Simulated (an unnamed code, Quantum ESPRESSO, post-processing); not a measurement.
# 1T-TiSSe, 1 layer in a field-effect set-up, part 5 of 7

How rigid are the bands of 1T-TiSSe, 1 layer under field-effect doping?

Quantum ESPRESSO 7.5; plane-wave DFT, PBE, GBRV ultrasoft pseudopotentials; geometry by the unnamed code with PAW datasets.

So far. Step 7 (SCF with pw.x: charge -0.0209 e against a gate): The run needed 14 iterations to bring the estimated error under 1e-07 Ry. Step 8 (Density by pp.x): The density integrates to 24.021 electrons, as the 24.02 of the input ask.

## 11. Ground state: charge -0.0627 e against a gate

Input file g2.in:

```
&control
  prefix = 'g2'
  outdir = './out'
  pseudo_dir = './pseudo'
  calculation = 'scf'
  tprnfor = .true.
  tefield = .true.
  dipfield = .true.
  gate = .true.
/
&system
  ibrav = 0
  nat = 3
  ntyp = 3
  ecutwfc = 40
  ecutrho = 200
  occupations = 'smearing'
  smearing = 'fd'
  degauss = 0.004
  edir = 3
  emaxpos = 0.217659
  eopreg = 0.01
  eamp = 0.0
  zgate = 0.229659
  block = .true.
  block_1 = 0.150466
  block_2 = 0.308852
  block_height = 2.0
  tot_charge = -0.0627
  nbnd = 18
/
&electrons
  conv_thr = 1e-07
  mixing_beta = 0.4
  electron_maxstep = 120
  mixing_mode = 'local-TF'
  startingpot = 'file'
/
ATOMIC_SPECIES
  Se  78.9710  se_pbe_v1.uspp.F.UPF
  Ti  47.8670  ti_pbe_v1.4.uspp.F.UPF
  S   32.0600  s_pbe_v1.4.uspp.F.UPF
CELL_PARAMETERS angstrom
  3.47705468237144 -0.00000000000000 0.00000000000000
  -1.73852734118572 3.01121768528130 -0.00000000000000
  0.00000000000000 -0.00000000000000 25.25481145020000
ATOMIC_POSITIONS crystal
  Se  0.666666666667 0.333333333333 0.441045863141
  Ti  0.000000000000 -0.000000000000 0.505372885643
  S   0.333333333333 0.666666666667 0.558298424616
K_POINTS automatic
  12 12 1 0 0 0
```

Launch:

```sh
$ cp -r out/g1.save out/g2.save
$ OMP_NUM_THREADS=1 mpirun -n 4 pw.x -nk 4 -in g2.in > g2.out
```

The program printed:

```text
[banner, memory and clock lines left out]
Program PWSCF v.7.5 starts
[...]
Message from routine setup:
[...]
number of electrons       =        24.06
     number of Kohn-Sham states=           18
     kinetic-energy cutoff     =      40.0000  Ry
     charge density cutoff     =     200.0000  Ry
[...]
number of k points=    19  Fermi-Dirac smearing, width (Ry)=  0.0040
[...]
Dense  grid:    85313 G-vectors     FFT dimensions: (  30,  30, 216)
[...]
The initial density is read from file :
[...]
negative rho (up, down):  5.313E-03 0.000E+00
[...]
Starting wfcs are   18 randomized atomic wfcs
[...]
negative rho (up, down):  6.755E-03 0.000E+00
[...]
estimated scf accuracy    <       0.17904251 Ry
[...]
negative rho (up, down):  1.041E-02 0.000E+00
[...]
estimated scf accuracy    <       0.07087661 Ry
[...]
negative rho (up, down):  1.243E-02 0.000E+00
[...]
estimated scf accuracy    <       0.00832757 Ry
[...]
negative rho (up, down):  1.295E-02 0.000E+00
[...]
estimated scf accuracy    <       0.00124719 Ry
[...]
negative rho (up, down):  1.138E-02 0.000E+00
[...]
estimated scf accuracy    <       0.00045687 Ry
[...]
negative rho (up, down):  8.806E-03 0.000E+00
[...]
estimated scf accuracy    <       0.00018788 Ry
[...]
negative rho (up, down):  8.644E-03 0.000E+00
[...]
estimated scf accuracy    <       0.00020087 Ry
[...]
negative rho (up, down):  6.952E-03 0.000E+00
[...]
estimated scf accuracy    <       0.00013466 Ry
[...]
negative rho (up, down):  6.755E-03 0.000E+00
[...]
estimated scf accuracy    <       0.00010162 Ry
[...]
negative rho (up, down):  6.034E-03 0.000E+00
[...]
estimated scf accuracy    <       0.00006020 Ry
[...]
negative rho (up, down):  5.732E-03 0.000E+00
[...]
estimated scf accuracy    <       0.00001591 Ry
[...]
negative rho (up, down):  5.411E-03 0.000E+00
[...]
estimated scf accuracy    <       0.00000947 Ry
[...]
negative rho (up, down):  5.343E-03 0.000E+00
[...]
estimated scf accuracy    <       0.00000073 Ry
[...]
negative rho (up, down):  5.266E-03 0.000E+00
[...]
estimated scf accuracy    <       0.00000051 Ry
[...]
negative rho (up, down):  5.258E-03 0.000E+00
[...]
Total length         47.2474 bohr
[...]
estimated scf accuracy    <       0.00000016 Ry
[...]
negative rho (up, down):  5.248E-03 0.000E+00
[...]
Computed dipole along edir(3) :
[...]
Dipole               -0.5141 Ry au,         -1.3067 Debye
        Dipole field         -0.0036 Ry au,
        Potential amp.        0.3421 Ry
        Total length         47.2474 bohr
[...]
the Fermi energy is    -1.8768 ev
!    total energy              =    -191.25145847 Ry
     estimated scf accuracy    <       0.00000007 Ry
     smearing contrib. (-TS)   =      -0.00060863 Ry
     internal energy E=F+TS    =    -191.25084984 Ry
[...]
one-electron contribution =   -1138.47486948 Ry
     hartree contribution      =     569.61103573 Ry
     xc contribution           =     -56.19984382 Ry
     ewald contribution        =     438.54774605 Ry
     electric field correction =       0.00186114 Ry
     gate field correction     =      -4.73677946 Ry
     convergence has been achieved in  16 iterations
     negative rho (up, down):  5.248E-03 0.000E+00
[...]
Total force =     0.001990     Total SCF correction =     0.000673
[...]
```

Read from the output:

| Property | Result |
| --- | --- |
| Fermi energy | -1.877 eV |

## 12. Valence density

Input file g2.rho.in:

```
&inputpp
  prefix = 'g2'
  outdir = './out'
  filplot = 'g2.rho.dat'
  plot_num = 0
/
```

Launch:

```sh
$ OMP_NUM_THREADS=1 mpirun -n 4 pp.x -in g2.rho.in > g2.rho.out
```

This step gave:

| Quantity | Value |
| --- | --- |
| electrons by integration | 24.06 e |

## 13. Electrostatic potential

plot_num = 11 writes the bare and Hartree potential. It leaves out exchange and correlation, which fade slowly, so it flattens close to the surface.

Input file g2.pot.in:

```
&inputpp
  prefix = 'g2'
  outdir = './out'
  filplot = 'g2.pot.dat'
  plot_num = 11
/
```

Launch:

```sh
$ OMP_NUM_THREADS=1 mpirun -n 4 pp.x -in g2.pot.in > g2.pot.out
```

## 14. Bands along a path: charge -0.0627 e against a gate

Input file g2.bands.in:

```
&control
  prefix = 'g2.bands'
  outdir = './out'
  pseudo_dir = './pseudo'
  calculation = 'bands'
  tefield = .true.
  dipfield = .true.
  gate = .true.
/
&system
  ibrav = 0
  nat = 3
  ntyp = 3
  ecutwfc = 40
  ecutrho = 200
  occupations = 'smearing'
  smearing = 'fd'
  degauss = 0.004
  edir = 3
  emaxpos = 0.217659
  eopreg = 0.01
  eamp = 0.0
  zgate = 0.229659
  block = .true.
  block_1 = 0.150466
  block_2 = 0.308852
  block_height = 2.0
  tot_charge = -0.0627
  nbnd = 18
/
&electrons
  conv_thr = 1e-07
  mixing_beta = 0.4
  electron_maxstep = 120
  mixing_mode = 'local-TF'
/
ATOMIC_SPECIES
  Se  78.9710  se_pbe_v1.uspp.F.UPF
  Ti  47.8670  ti_pbe_v1.4.uspp.F.UPF
  S   32.0600  s_pbe_v1.4.uspp.F.UPF
CELL_PARAMETERS angstrom
  3.47705468237144 -0.00000000000000 0.00000000000000
  -1.73852734118572 3.01121768528130 -0.00000000000000
  0.00000000000000 -0.00000000000000 25.25481145020000
ATOMIC_POSITIONS crystal
  Se  0.666666666667 0.333333333333 0.441045863141
  Ti  0.000000000000 -0.000000000000 0.505372885643
  S   0.333333333333 0.666666666667 0.558298424616
K_POINTS crystal_b
4
  0.0000000000 0.0000000000 0.0000000000 14
  0.5000000000 0.0000000000 0.0000000000 14
  0.3333333333 0.3333333333 0.0000000000 14
  0.0000000000 0.0000000000 0.0000000000 1
```

Launch:

```sh
$ cp -r out/g2.save out/g2.bands.save
$ cp out/g2.xml out/g2.bands.xml
$ OMP_NUM_THREADS=1 mpirun -n 4 pw.x -nk 4 -in g2.bands.in > g2.bands.out
```

The program printed:

```text
[banner, memory and clock lines left out]
Program PWSCF v.7.5 starts
[citation notice left out]

[...]
Message from routine setup:
[...]
bravais-lattice index     =            0
     lattice parameter (alat)  =       6.5707  a.u.
     unit-cell volume          =    1784.4090 (a.u.)^3
     number of atoms/cell      =            3
     number of atomic types    =            3
     number of electrons       =        24.06
     number of Kohn-Sham states=           18
     kinetic-energy cutoff     =      40.0000  Ry
     charge density cutoff     =     200.0000  Ry
     Exchange-correlation=  SLA  PW   PBX  PBC
                           (   1   4   3   4   0   0   0)

[...]
PseudoPot. # 1 for Se read from file:
     ./pseudo/se_pbe_v1.uspp.F.UPF
     Pseudo is Ultrasoft + core correction, Zval =  6.0
     Generated by new atomic code, or converted to UPF format
     Using radial grid of  877 points,  6 beta functions with:
                l(1) =   0
                l(2) =   0
                l(3) =   1
                l(4) =   1
                l(5) =   2
                l(6) =   2
     Q(r) pseudized with  8 coefficients,  rinner =    1.300   1.300   1.300
                                                       1.300   1.300

     PseudoPot. # 2 for Ti read from file:
     ./pseudo/ti_pbe_v1.4.uspp.F.UPF
     Pseudo is Ultrasoft + core correction, Zval = 12.0
     Generated by new atomic code, or converted to UPF format
     Using radial grid of  851 points,  6 beta functions with:
                l(1) =   0
                l(2) =   0
                l(3) =   1
                l(4) =   1
                l(5) =   2
                l(6) =   2
     Q(r) pseudized with  6 coefficients,  rinner =    1.000   1.000   1.000
                                                       1.000   1.000

     PseudoPot. # 3 for S  read from file:
     ./pseudo/s_pbe_v1.4.uspp.F.UPF
     Pseudo is Ultrasoft + core correction, Zval =  6.0
     Generated by new atomic code, or converted to UPF format
     Using radial grid of  907 points,  6 beta functions with:
                l(1) =   0
                l(2) =   0
                l(3) =   1
                l(4) =   1
                l(5) =   2
                l(6) =   2
     Q(r) pseudized with  8 coefficients,  rinner =    1.300   1.300   1.300
                                                       1.300   1.300

     atomic species   valence    mass     pseudopotential
     Se                6.00    78.97100     Se( 1.00)
     Ti               12.00    47.86700     Ti( 1.00)
     S                 6.00    32.06000     S ( 1.00)

      6 Sym. Ops. (no inversion) found

                                    s                        frac. trans.

      isym =  1     identity

 cryst.   s( 1) = (     1          0          0      )
                  (     0          1          0      )
                  (     0          0          1      )

 cart.    s( 1) = (  1.0000000  0.0000000  0.0000000 )
                  (  0.0000000  1.0000000  0.0000000 )
                  (  0.0000000  0.0000000  1.0000000 )

      isym =  2     120 deg rotation - cryst. axis [0,0,1]

 cryst.   s( 2) = (     0          1          0      )
                  (    -1         -1          0      )
                  (     0          0          1      )

 cart.    s( 2) = ( -0.5000000 -0.8660254  0.0000000 )
                  (  0.8660254 -0.5000000  0.0000000 )
                  (  0.0000000  0.0000000  1.0000000 )

      isym =  3     120 deg rotation - cryst. axis [0,0,-1]

 cryst.   s( 3) = (    -1         -1          0      )
                  (     1          0          0      )
                  (     0          0          1      )

 cart.    s( 3) = ( -0.5000000  0.8660254  0.0000000 )
                  ( -0.8660254 -0.5000000  0.0000000 )
                  (  0.0000000  0.0000000  1.0000000 )

      isym =  4     inv. 180 deg rotation - cart. axis [1,0,0]

 cryst.   s( 4) = (    -1          0          0      )
                  (     1          1          0      )
                  (     0          0          1      )

 cart.    s( 4) = ( -1.0000000  0.0000000  0.0000000 )
                  (  0.0000000  1.0000000  0.0000000 )
                  (  0.0000000  0.0000000  1.0000000 )

      isym =  5     inv. 180 deg rotation - cryst. axis [0,1,0]

 cryst.   s( 5) = (     1          1          0      )
                  (     0         -1          0      )
                  (     0          0          1      )

 cart.    s( 5) = (  0.5000000  0.8660254  0.0000000 )
                  (  0.8660254 -0.5000000  0.0000000 )
                  (  0.0000000  0.0000000  1.0000000 )

      isym =  6     inv. 180 deg rotation - cryst. axis [1,1,0]

 cryst.   s( 6) = (     0         -1          0      )
                  (    -1          0          0      )
                  (     0          0          1      )

 cart.    s( 6) = (  0.5000000 -0.8660254  0.0000000 )
                  ( -0.8660254 -0.5000000  0.0000000 )
                  (  0.0000000  0.0000000  1.0000000 )

[...]
number of k points=    43  Fermi-Dirac smearing, width (Ry)=  0.0040
[...]
Dense  grid:    85313 G-vectors     FFT dimensions: (  30,  30, 216)

     Smooth grid:    60967 G-vectors     FFT dimensions: (  27,  27, 200)

     Adding charged plate to compensate the charge of the system - add_gatefield
     see PRB 89, 245406 (2014), works only for 2D systems perpendicular to z
                                i.e. 3rd lattice vector is (0,0,c)

        prefactor of the potential in [Ha a.u.]:    -0.010536
               position of the gate within cell:     0.22966
         ion-gate + gate-gate contribution to the total energy:    -4.736779
                         gate-gate contribution:     0.005255

        Adding potential to prevent charge spilling into region of the gate
        Potential is linearly increased and decreased within the first/last eopreg of block_size
        block_size =  0.15839 in units of unit cell length
        block_height =  2.00000 in Ry

     The potential is recalculated from file :
     ./out/g2.bands.save/charge-density

     negative rho (up, down):  5.248E-03 0.000E+00

     Adding external electric field

     Computed dipole along edir(3) :
        Elec. dipole         -1.7824 Ry au,         -4.5305 Debye
        Ion. dipole          -1.7861 Ry au,         -4.5397 Debye
        Dipole               -0.5141 Ry au,         -1.3067 Debye
        Dipole field         -0.0036 Ry au,

        Potential amp.        0.3421 Ry
        Total length         47.2474 bohr

     Starting wfcs are   18 randomized atomic wfcs

     Band Structure Calculation
     Davidson diagonalization with overlap

     Computing kpt #:     1  of    11 on this pool

     Computing kpt #:     2  of    11 on this pool

     Computing kpt #:     3  of    11 on this pool

     Computing kpt #:     4  of    11 on this pool

     Computing kpt #:     5  of    11 on this pool

     Computing kpt #:     6  of    11 on this pool

     Computing kpt #:     7  of    11 on this pool

     Computing kpt #:     8  of    11 on this pool

     Computing kpt #:     9  of    11 on this pool

     Computing kpt #:    10  of    11 on this pool

     Computing kpt #:    11  of    11 on this pool

     ethr =  4.16E-10,  avg # of iterations = 69.1

     End of band structure calculation

          k = 0.0000 0.0000 0.0000 (  7729 PWs)   bands (ev):

   -59.6321 -35.8457 -35.8388 -35.8388 -15.6526 -14.5892  -6.6150  -4.6700
    -4.6700  -3.6310  -1.6602  -1.6602  -1.5356  -1.5356  -0.9587   1.5455
     1.5455   2.6923

          k = 0.0357 0.0206 0.0000 (  7711 PWs)   bands (ev):

   -59.6320 -35.8454 -35.8401 -35.8391 -15.6384 -14.5835  -6.5985  -4.7300
    -4.6660  -3.5817  -1.9074  -1.8360  -1.4190  -1.3642  -0.9083   1.4676
     1.5307   2.7219

[...]
```

This step gave:

| Property | Result |
| --- | --- |
| valence top, on the run's zero | -1.660 eV |
| conduction bottom, on the run's zero | -1.923 eV |

Band numbers count within the set of bands kept for display. Electronic bands along the path, in eV, zero at the Fermi level; # counts the bands kept:

```
  point     #3     #4     #5     #6     #7    #8    #9   #10
      Γ  -2.79  -1.75   0.22   0.22   0.34  0.34  0.92  3.42
halfway  -2.88  -2.70  -1.33  -1.05   0.25  1.33  1.43  2.63
      M  -2.94  -2.81  -2.15  -1.27  -0.05  1.29  1.64  3.32
halfway  -3.14  -2.86  -2.33  -2.21   0.58  1.35  1.51  2.77
      K  -4.10  -2.86  -2.52  -2.50   1.00  1.27  1.42  2.73
halfway  -3.22  -2.70  -1.83  -1.30   0.59  1.10  1.61  2.58
      Γ  -2.79  -1.75   0.22   0.22   0.34  0.34  0.92  3.42
```

By band count these two levels touch or overlap: there is no gap, and they are no band edges.

## 15. Induced charge

The planar mean oscillates, so the rows of the table below give means over windows of 1 Å about each position, cut where the curve ends. Its maxima inside the range that stand out by 2 % of the span (Å: e/Å³): 10.1: 0.00393, 12.7: 1.9e-5, 13.4: 5.4e-4. Its minima: 12.4: -8.4e-4, 13.0: -4.3e-4.

The planar mean by z; means over each step:

```
z (Å)  planar mean (e/Å³)
    5             -6.6e-8
    6             -9.8e-7
    7             -1.2e-5
    8              9.1e-5
    9             0.00115
   10             0.00337
   11             0.00125
   12              1.3e-5
   13             -4.5e-5
   14              1.9e-4
   15             -7.7e-6
   16             -1.3e-5
   17             -2.7e-6
   18             -3.5e-7
```

Running integral, electrons below z against z:

```
z (Å)  running integral, electrons below z (e/Å²)
    6                                     -3.2e-7
    7                                     -4.6e-6
    8                                     -9.0e-6
    9                                      4.6e-4
   10                                     0.00306
   11                                     0.00544
   12                                     0.00614
   13                                     0.00569
   14                                     0.00601
   15                                     0.00601
   16                                     0.00600
   17                                     0.00599
   18                                     0.00599
   19                                     0.00599
   20                                     0.00599
   21                                     0.00599
   22                                     0.00599
   23                                     0.00599
   24                                     0.00599
   25                                     0.00599
```

(Part 5 of 7 ends here.)

[Logs are printed without paths, hosts, clocks, repeated set-up lines and the standing remarks that a program may print on its own settings, such as how far it seeks lower states.]

[Hosts, paths, dates, database ids (printed as entryN), source tags and the programs' standing remarks are cut or masked in the printed files.]

[Maps of the electrostatic potential energy from the unnamed code leave out the sawtooth potential of an applied field or a dipole correction, so their vacuum need not be flat; planar profiles and work functions include it.]
